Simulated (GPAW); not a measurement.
Records of electronic-structure calculations.

```json
{"subject": "ethene-1,2-dithiol between two Pd chains: relaxation, then transmission at several levels", "lattice_ang": [[9.4442, 0.0, 0.0], [0.0, 9.0, 0.0], [0.0, 0.0, 44.4212]], "atoms": [["Pd", 0.5, 0.5, 0.0281], ["Pd", 0.5, 0.5, 0.0844], ["Pd", 0.5, 0.5, 0.1407], ["Pd", 0.5, 0.5, 0.197], ["Pd", 0.5, 0.5, 0.2533], ["Pd", 0.5, 0.5, 0.3095], ["Pd", 0.5, 0.5, 0.3658], ["Pd", 0.5869, 0.5, 0.4221], ["S", 0.4039, 0.5, 0.4541], ["H", 0.6639, 0.5, 0.4944], ["C", 0.4355, 0.5, 0.4921], ["C", 0.5645, 0.5, 0.5079], ["H", 0.3361, 0.5, 0.5056], ["S", 0.5961, 0.5, 0.5459], ["Pd", 0.4131, 0.5, 0.5779], ["Pd", 0.5, 0.5, 0.6342], ["Pd", 0.5, 0.5, 0.6905], ["Pd", 0.5, 0.5, 0.7467], ["Pd", 0.5, 0.5, 0.803], ["Pd", 0.5, 0.5, 0.8593], ["Pd", 0.5, 0.5, 0.9156], ["Pd", 0.5, 0.5, 0.9719]], "method": "GPAW LCAO, PAW setups; Landauer transmission from Green's functions with principal layers (ASE), zero bias (and 2 further levels or steps)", "program": "GPAW 26.7.0", "settings_of_one_run": "DZP basis, PBE, grid spacing 0.2 Å, smearing width 0.1 eV, energies (-2, 2, 0.025) eV, broadening 0.0001 eV, 1×1×2 SCF mesh, 9 k-points along the leads, period 12.5 Å, temperature 300 K, bias (0.1, 0.2, 0.5, 1, 1.5, 2) V", "cost": "7 runs, 1.9 h in all on 1 thread of Arm Neoverse V1, shared host (the runs of this entry)", "notes": "The leads kept an estimated spacing and the cell its length, so the junction may be under some tension or compression. The geometry comes from the orbital basis, which tends to overbind, and kept the symmetry of the start, so a structure of lower symmetry may lie lower. The run had no spin polarisation, so a magnetic state, which chains and small molecules with open shells often have, wasn’t tested. Semilocal functionals put molecular levels too near the Fermi level, so such conductances usually come out too high, and chain electrodes have a sharper density of states than real ones. The currents use the zero-bias T(E) throughout, which holds only while the bias is small against the distance to the nearest feature.", "results": {"conductance": "0.156 G₀", "transmission_at_the_fermi_level_mean_of_the_spins": "0.159", "open_channels_of_the_lead_there": "4"}}
```

```json
{"subject": "Geometry or basis: what sets the conductance of CO in line between two Li chains", "lattice_ang": [[9.0, 0.0, 0.0], [0.0, 9.0, 0.0], [0.0, 0.0, 37.4473]], "atoms": [["Li", 0.5, 0.5, 0.0394], ["Li", 0.5, 0.5, 0.1182], ["Li", 0.5, 0.5, 0.1969], ["Li", 0.5, 0.5, 0.2757], ["Li", 0.5, 0.5, 0.3545], ["Li", 0.5, 0.5, 0.4308], ["C", 0.5, 0.5, 0.4858], ["O", 0.5, 0.5, 0.5181], ["Li", 0.5, 0.5, 0.5685], ["Li", 0.5, 0.5, 0.6455], ["Li", 0.5, 0.5, 0.7243], ["Li", 0.5, 0.5, 0.8031], ["Li", 0.5, 0.5, 0.8818], ["Li", 0.5, 0.5, 0.9606]], "method": "GPAW LCAO, PAW setups; Landauer transmission from Green's functions with principal layers (ASE), zero bias (and 2 further levels or steps)", "program": "GPAW 26.7.0", "settings_of_one_run": "DZP basis, PBE, grid spacing 0.18 Å, smearing width 0.1 eV, energies (-2, 2, 0.025) eV, broadening 0.0001 eV, 1×1×2 SCF mesh, 13 k-points along the leads, period 8.85 Å, temperature 300 K, bias (0.1, 0.2, 0.5, 1, 1.5, 2) V", "cost": "6 runs, 8.8 min in all on 1 thread of Arm Neoverse V1, shared host (the runs of this entry)", "notes": "The leads kept an estimated spacing and the cell its length, so the junction may be under some tension or compression. The geometry comes from the orbital basis, which tends to overbind, and kept the symmetry of the start, so a structure of lower symmetry may lie lower. The currents use the zero-bias T(E) throughout, which holds only while the bias is small against the distance to the nearest feature.", "results": {"conductance": "0.00143 G₀", "transmission_at_the_fermi_level_mean_of_the_spins": "0.00144", "thermopower": "5.25 μV/K", "open_channels_of_the_lead_there": "1"}}
```

[Logs are printed without paths, hosts, clocks, repeated set-up lines and the standing remarks that a program may print on its own settings, such as how far it seeks lower states.]

[Hosts, paths, dates, database ids (printed as entryN), source tags and the programs' standing remarks are cut or masked in the printed files.]
